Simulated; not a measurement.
## One crystal, many levels of theory: MoS2/WS2 (heterobilayer)

Wanted: a ladder of band gaps for MoS2/WS2 (heterobilayer), cheapest first.

Program: an electronic-structure code. Level of theory: density functionals, hybrids and G0W0, plane waves, PAW. Results are calculated unless marked as measured.

**1. The starting structure**

The cell holds 6 atoms: 1 Mo, 4 S and 1 W. Its edges and angles: a = 3.119 Å, b = 3.119 Å, c = 41.100 Å, α = 90.0°, β = 90.0°, γ = 120.0°. Regions: layer 1 (MoS2), 3 atoms (1 Mo and 2 S); layer 2 (WS2), 3 atoms (1 W and 2 S). Vacuum lies along c.

The structure was relaxed with PBEsol-D3(BJ). The runs that relaxed it are not among those shown. Spin-orbit coupling is left out unless a step names it. The default PAW set here is soft_2. Its files were made with PBE. The Coulomb interaction is cut off across the vacuum.

**2. PBEsol on the 9×9×1 mesh**

Levels along a band path, at the cheap level, show where the edges lie and whether the meshes to come will hold them.

This step: DFT, PBEsol, plane waves, PAW.

input.yaml

```yaml
crystal:
  lattice:
    - [3.1189453554, 0.0, 0.0]
    - [-1.5594726777, 2.7010859108, 0.0]
    - [0.0, 0.0, 41.1]
  atoms:
    - { symbol: Mo, position: [0.3333333333, 0.6666666667, 0.4289280435] }
    - { symbol: S, position: [0.6666666667, 0.3333333333, 0.4668420277] }
    - { symbol: S, position: [0.6666666667, 0.3333333333, 0.3908931614] }
    - { symbol: W, position: [0.6666666667, 0.3333333333, 0.5708338838] }
    - { symbol: S, position: [0.0, 0.0, 0.6091068386] }
    - { symbol: S, position: [0.0, 0.0, 0.5325908099] }
  periodic: [true, true, false]
kpoints:
  mp_grid: { grid: [9, 9, 1] }
  band_path:
    path:
      - [0, 0, 0]
      - [0.5, 0, 0]
      - [0.3333333333333, 0.3333333333333, 0]
      - [0, 0, 0]
    npoints: 10
hamiltonian:
  xc: pbesol
scf:
  occupations: { method: fermi_dirac, width: 0.02 }
  n_extra_bands: 6
output:
  eigenvalues: true
  write_density: true
  write_potential: true
  elf: true
  volumetric_format: npy
```

Command:

```
$ dft run input.yaml --threads 3 --pin off --max-ram 92160MiB --backend cuda --events-out ev --progress --plain --runs-dir out --devices 1 --max-vram 13GiB  # rebuilt from the run's record
```

Numbers of over 12 decimals in the logs are rounded to 6 here.

Log:

```text
scf.n_extra_bands = 6 over 26 filled bands (N_el = 52.0): the run solves 32 bands
GPUs: using 1 of 1 available (devices: 1).
Engine: dft, x86_64-unknown-linux-gnu
Pseudopotentials: kind: paw
Pseudopotential: Mo, paw, valence charge 14, recommended cutoff 420 eV (normal), Mo.paw
Pseudopotential: S, paw, valence charge 6, recommended cutoff 420 eV (normal), S.paw
Pseudopotential: W, paw, valence charge 14, recommended cutoff 420 eV (normal), W.paw
Functional definition: PBEsol
  exchange = pbesol_x
  correlation = pbesol_c
device memory: the entry about to start is reckoned to put 3.0 GiB on a device that reports 58.9 GiB free (of which the cap on the GPU budget leaves the run 13.0 GiB)
GPU FFT provider: cuFFT
GPU libraries: cuBLAS 13.8.2, cuFFT 12.4.0, cuSOLVER 12.3.4
Crystal: 6 atoms, lattice volume = 346.249 Å³
Basis set: ecut = 420 eV, 6713 PW (Γ)
Bands: 32, of which v1, the nominal top of the filled ones, is band 26 counted from 1 (25 counted from 0)
Symmetry: 6 space group operations
Space group: P3m1 (ITA 156), of the structure as read, at distance tolerance 7.0e-5 Å
k-points: 12 of 81 (time reversal used)
Non-local potential: Mo, projectors of the file, l = 0: 3, l = 1: 2, l = 2: 2, l = 3: 1
Non-local potential: S, projectors of the file, l = 0: 2, l = 1: 2, l = 2: 2
Non-local potential: W, projectors of the file, l = 0: 3, l = 1: 2, l = 2: 2, l = 3: 1
PAW form: soft (Blöchl's): semilocal exchange-correlation on the pseudo side does not see the compensation charge
PAW frozen core: Mo, regenerated for the run's functional, and the local potential with it (the file was generated under x = pbe(κ = 0.804, μ = 0.219515), c = pbe(β = 0.066725))
PAW frozen core: S, regenerated for the run's functional, and the local potential with it (the file was generated under x = pbe(κ = 0.804, μ = 0.219515), c = pbe(β = 0.066725))
PAW frozen core: W, regenerated for the run's functional, and the local potential with it (the file was generated under x = pbe(κ = 0.804, μ = 0.219515), c = pbe(β = 0.066725))
PAW one-centre angular grid: Mo, 590 points (default); XC on 64 Gauss nodes
PAW one-centre angular grid: S, 110 points (default); XC on 64 Gauss nodes
PAW one-centre angular grid: W, 590 points (default); XC on 64 Gauss nodes
Initial density: superposition of atomic densities (neutral atoms: chi_scale 0, normalization atom), corrected by the library's trained network
Initial wavefunctions: pseudopotential atomic-orbital guess
GPU buffer pool allocated for 165888 grid points (all kernels)
GPU transforms: local potential and band sums: pruned to the plane-wave sphere, on 24×24×288
Functional: x = pbesol(κ = 0.804, μ = 0.123457), c = pbesol(β = 0.046)
SCF iter   1: F=—  HF=-18699.170523 eV  |F-HF|=—  |Δ(HF+E_count)|=         —  Δρ=4.43e-3  dr2=1.30e-1  ethr=1.77e-3  ⟨swp⟩=16.8  Hψ=3216  notcnv=0
preconditioner: auto → Resta (q_TF=auto, 1.989 Å⁻¹)  ε∞=3.1  [insulator: Δε(μ)=1.150 eV  Ē_g=8.222 eV  σ=0.020 eV  W_gap=1.00  n_scr=26 (ndim 8)  ℏωp=12.0 eV  f_vac=0.693  D(μ)=0.00/eV (n_scr^D=0)  ε∞_Penn≈3.1  vacuum switching on, ρ_ref=4.9e-3 e/Å³]
SCF iter   2: F=—  HF=-18699.172283 eV  |F-HF|=—  |Δ(HF+E_count)|=   1.76e-3  Δρ=2.65e-3  dr2=8.32e-2  ethr=2.50e-4  ⟨swp⟩=4.8  Hψ=1049  notcnv=0  defer=24
SCF iter   3: F=—  HF=-18699.164770 eV  |F-HF|=—  |Δ(HF+E_count)|=   7.51e-3  Δρ=1.45e-3  dr2=4.58e-3  ethr=1.60e-4  ⟨swp⟩=3.5  Hψ=657  notcnv=0  defer=26
SCF iter   4: F=—  HF=-18699.167018 eV  |F-HF|=—  |Δ(HF+E_count)|=   2.25e-3  Δρ=7.25e-4  dr2=3.51e-3  ethr=8.81e-6  ⟨swp⟩=4.8  Hψ=1158  notcnv=0
SCF iter   5: F=—  HF=-18699.167249 eV  |F-HF|=—  |Δ(HF+E_count)|=   2.31e-4  Δρ=1.77e-4  dr2=2.56e-4  ethr=6.76e-6  ⟨swp⟩=3.4  Hψ=743  notcnv=0
SCF iter   6: F=—  HF=-18699.167227 eV  |F-HF|=—  |Δ(HF+E_count)|=   2.18e-5  Δρ=8.88e-5  dr2=8.05e-5  ethr=4.92e-7  ⟨swp⟩=3.2  Hψ=815  notcnv=0
SCF iter   7: F=—  HF=-18699.167501 eV  |F-HF|=—  |Δ(HF+E_count)|=   2.74e-4  Δρ=3.85e-5  dr2=1.68e-5  ethr=1.55e-7  ⟨swp⟩=3.1  Hψ=746  notcnv=0
SCF iter   8: F=—  HF=-18699.167502 eV  |F-HF|=—  |Δ(HF+E_count)|=   6.04e-7  Δρ=1.98e-5  dr2=3.25e-6  ethr=3.24e-8  ⟨swp⟩=2.9  Hψ=685  notcnv=0
SCF iter   9: F=—  HF=-18699.167502 eV  |F-HF|=—  |Δ(HF+E_count)|=   1.95e-7  Δρ=9.22e-6  dr2=4.84e-7  ethr=6.26e-9  ⟨swp⟩=3.3  Hψ=782  notcnv=0
SCF iter  10: F=-18699.167502 eV  HF=-18699.167502 eV  |F-HF|=1.33e-8  |Δ(HF+E_count)|=   1.89e-7  Δρ=2.92e-6  dr2=4.66e-8  ethr=1.92e-10  ⟨swp⟩=4.7  Hψ=1675  notcnv=0
SCF 1 converged in 10 iterations: F = -18699.167502 eV  dr2 = 4.66e-8
[...]
device memory: the entry about to start is reckoned to put 3.9 GiB on a device that reports 60.9 GiB free (of which the cap on the GPU budget leaves the run 13.0 GiB)
NSCF: frozen V_eff on 31 k-points
WARN: The output density's exchange-correlation potential varies sharply where the density is thin. Do not read a vacuum level from v_tot or v_xc, or from such a field of the output density. On a cell that repeats whose density bears no net charge and no dipole along the vacuum's axis use v_es (v_loc + v_h of the components); under efield.dipole_correction with no amplitude use v_es + v_field, which holds any externa [...]
SCF converged after 10 iterations
Free energy (F): -18699.167502 eV
Harris-Foulkes:  -18699.167502 eV  (|F-HF|=1.33e-8)
Internal energy: -18699.167502 eV  (E = F + TS)
E sigma→0 (E₀):  -18699.167502 eV
Fermi energy:    -4.609135 eV
--- Per-component energies (eV) ---
  E_band       = -1200.967292
  E_kinetic    = 1326.851394
  E_local      = -196269.791594  (includes V_loc(G=0)·N_el)
  E_nonlocal   = 261.995619
  E_hartree    = 97296.948510
  E_xc         = -835.868463
  E_vxc        = -821.503202  (∫ρ·V_xc dr)
  E_paw        = -13916.625713  (= ΣΔE_a)
  E_vpaw       = -292.363385  (= ΣTr[D̂ρ^β])
  E_aug_tail   = -0.000033  (compensation charges beyond the density's cutoff)
  E_ewald      = 93436.643889
  E_core_change = 0.678889  (= ΣΔE_core)
  E_smearing   = -0.000000  (= −TS)
  E_closure    = -0.000000  (closes the sum)
  Σ components = -18699.167502   (vs F -18699.167502, Δ=0.00e0)
--- Band table (eV; the first three rows and the last of 12) ---
  k-point 0: bands = [... 22 lower, -7.3011, -7.2289, -6.2362, -5.1751, -2.9843, -2.9843, -2.7545, -2.7545, ... 2 higher]
  k-point 1: bands = [... 22 lower, -7.2536, -6.7845, -6.2621, -5.5386, -3.1726, -3.1306, -2.9765, -2.9702, ... 2 higher]
  k-point 2: bands = [... 22 lower, -7.5389, -6.9664, -6.6265, -6.4336, -3.7628, -3.3524, -3.3053, -3.0571, ... 2 higher]
  k-point 11: bands = [... 22 lower, -8.3166, -8.0389, -5.8552, -5.8081, -3.9934, -3.7463, -2.9016, -2.6454, ... 2 higher]
```

Wall time 6.6 s (1 × NVIDIA H100 80GB HBM3 (shared by 6 runs) with 3 threads of AMD EPYC 7R13 (Zen 3), shared host); peak memory 1 GiB; 5.3 s of CPU time.

Reading the cycles: dr2 is the Hartree energy of the density residual (eV), the measure of convergence; HF is the Harris–Foulkes estimate of the energy, which meets the free energy F at convergence.

This step gave:

```
filled bands                    : 26
gap                             : 1.106 eV
valence top at                  : Γ
conduction bottom at            : k = (0.167, 0.167, 0.000)
least direct gap                : 1.815 eV
cell height                     : 41.10 Å
thickness between outer atoms   : 8.969 Å
ionisation potential (top face) : 5.090 eV
electron affinity (top face)    : 3.985 eV
```

The gap is indirect, with the least direct gap 0.71 eV higher.

**3. PBEsol+SOC on the 9×9×1 mesh**

Spin-orbit coupling can split or shift the edges; a non-collinear run measures by how much.

This step: DFT, PBEsol with spin-orbit coupling, plane waves, PAW.

input.yaml, the sections that differ from step 2:

```yaml
kpoints:
  mp_grid: { grid: [9, 9, 1] }
  band_path:
    path:
      - [0.0, 0.0, 0.0]
      - [0.5, 0.0, 0.0]
      - [0.3333333333, 0.3333333333, 0.0]
      - [0.1666666667, 0.1666666667, 0.0]
    npoints: 1
scf:
  occupations: { method: fermi_dirac, width: 0.02 }
  n_extra_bands: 12
magnetization:
  noncollinear: true
  spin_orbit: true
output:
  eigenvalues: true
# crystal, hamiltonian: as in step 2
```

Log:

```text
[...]
GPUs: using 1 of 1 available (devices: 1).
[...]
non-collinear run that drives no moment, with spin-orbit: no starting moment large enough to seed its density (crystal.atoms[].spin), no starting occupations that ask for one, no magnetisation constraint and no magnetic field, so the semilocal B_xc is pinned to zero
[...]
GPU FFT provider: cuFFT
GPU libraries: cuBLAS 13.8.2, cuFFT 12.4.0, cuSOLVER 12.3.4
Crystal: 6 atoms, lattice volume = 346.249 Å³
Basis set: ecut = 420 eV, 6713 PW (Γ)
Bands: 64, of which v1, the nominal top of the filled ones, is band 52 counted from 1 (51 counted from 0)
Symmetry: 6 space group operations + 6 with time reversal
[...]
k-points: 12 of 81 (time reversal used)
Projection manifold: j_resolved (fully-relativistic pseudo-atomic orbitals)
[...]
GPU buffer pool allocated for 165888 grid points (all kernels)
[...]
site 1: m = (+0.0000, +0.0000, +0.0000) μB, |m| = 0.0000 μB  (R = 0.98 Å)
  site 2: m = (+0.0000, +0.0000, +0.0000) μB, |m| = 0.0000 μB  (R = 0.98 Å)
  site 3: m = (+0.0000, +0.0000, +0.0000) μB, |m| = 0.0000 μB  (R = 0.99 Å)
  site 4: m = (+0.0000, +0.0000, +0.0000) μB, |m| = 0.0000 μB  (R = 0.99 Å)
  site 5: m = (+0.0000, +0.0000, +0.0000) μB, |m| = 0.0000 μB  (R = 0.99 Å)
Free energy (F): -18724.441206 eV
[...]
Internal energy: -18724.441206 eV  (E = F + TS)
E sigma→0 (E₀):  -18724.441206 eV
Fermi energy:    -4.625860 eV
[...]
--- Band table (eV; the first three rows and the last of 12) ---
  k-point 0: bands = [... 48 lower, -6.2127, -6.2127, -5.1644, -5.1644, -3.0211, -3.0211, -2.9605, -2.9605, ... 8 higher]
  k-point 1: bands = [... 48 lower, -6.2458, -6.2431, -5.5352, -5.5240, -3.2050, -3.1885, -3.1471, -3.1381, ... 8 higher]
  k-point 2: bands = [... 48 lower, -6.6129, -6.6055, -6.4345, -6.4159, -3.7815, -3.7660, -3.3946, -3.3809, ... 8 higher]
  k-point 11: bands = [... 48 lower, -6.0043, -5.9250, -5.7800, -5.5979, -3.9968, -3.9934, -3.7963, -3.7526, ... 8 higher]
[key lines of the parts left out:]
SCF converged after 13 iterations
Magnetization: |M| = 0.0000 μB,  M = (+0.0000, +0.0000, +0.0000) μB
```

The job ended after 4.7 s (1 × NVIDIA H100 80GB HBM3 (shared by 6 runs) with 3 threads; peak memory 1.1 GiB).

This step gave:

```yaml
gap: 1.029 eV
valence_top_at: Γ
conduction_bottom_at: k = (0.167, 0.167, 0.000)
least_direct_gap: 1.601 eV
cell_height: 41.10 Å
thickness_between_outer_atoms: 8.969 Å
ionisation_potential_top_face: 5.080 eV
electron_affinity_top_face: 4.050 eV
```

The gap stands −0.08 eV against PBEsol.

**4. HSE06 on the 9×9×1 mesh**

The screened hybrid is the usual rung above semilocal functionals: a quarter of exact exchange, cut off beyond a few ångström.

This step: DFT, HSE06, plane waves, PAW.

Edit input.yaml of step 3 so:

```diff
@@ -23,9 +23,6 @@
 hamiltonian:
-  xc: pbesol
+  xc: hse06
 scf:
-  occupations: { method: fermi_dirac, width: 0.02 }
-  n_extra_bands: 12
-magnetization:
-  noncollinear: true
-  spin_orbit: true
+  occupations: { method: fixed }
+  n_extra_bands: 6
 output:
```

Log:

```text
[...]
GPUs: using 1 of 1 available (devices: 1).
[...]
davidson cushion auto → on  (no smearing: the cushion is to keep the highest requested band from converging to the state above it; pin scf.eigensolver.cushion to override)
[...]
GPU FFT provider: cuFFT
GPU libraries: cuBLAS 13.8.2, cuFFT 12.4.0, cuSOLVER 12.3.4
Crystal: 6 atoms, lattice volume = 346.249 Å³
Basis set: ecut = 420 eV, 6713 PW (Γ)
[...]
k-point 0: bands = [... 22 lower, -7.8845, -7.8845, -6.6759, -5.5512, -2.6502, -2.6502, -2.3976, -2.3976, ... 2 higher]
  k-point 1: bands = [... 22 lower, -7.8796, -7.4068, -6.7213, -5.9500, -2.8767, -2.7895, -2.6854, -2.6395, ... 2 higher]
  k-point 2: bands = [... 22 lower, -8.2354, -7.6267, -7.1267, -6.9318, -3.5098, -3.0994, -3.0092, -2.7624, ... 2 higher]
  k-point 11: bands = [... 22 lower, -9.1298, -8.8545, -6.2412, -6.1567, -3.8905, -3.5683, -2.4816, -2.1803, ... 2 higher]
  the weakly bound empty levels are not read free of the cell's end (exact_exchange)
[key lines of the parts left out:]
Free energy (F): -18959.147680 eV
Fermi energy:    -5.551152 eV
```

It took 36 s on 1 × NVIDIA H100 80GB HBM3 (shared by 6 runs) with 3 threads; peak memory 1.9 GiB; 56 s of CPU time.

Numbers from this step:

| Item | Value |
| --- | --- |
| gap | 1.661 eV |
| valence top at | Γ |
| conduction bottom at | K |
| least direct gap | 2.266 eV |
| ionisation potential (top face) | 5.473 eV |
| electron affinity (top face) | 3.812 eV |

The gap stands +0.55 eV against PBEsol, and the conduction bottom moves to (0.333, 0.333, 0.000).

[end of part 1 of 2]

[Paths, hosts, dates, memory and timing lines, banners, echoed tables and standing remarks are left out of the program output.]

[Logs are printed without paths, hosts, clocks, repeated set-up lines and the standing remarks that a program may print on its own settings, such as how far it seeks lower states.]

[Runs of the session that timed out or met a known fault of the program may be left out.]

[Cells called generated may have been cut or substituted from an entry of the Crystallography Open Database or the Materials Project.]

[Hosts, paths, dates, database ids (printed as entryN), source tags and the programs' standing remarks are cut or masked in the printed files.]
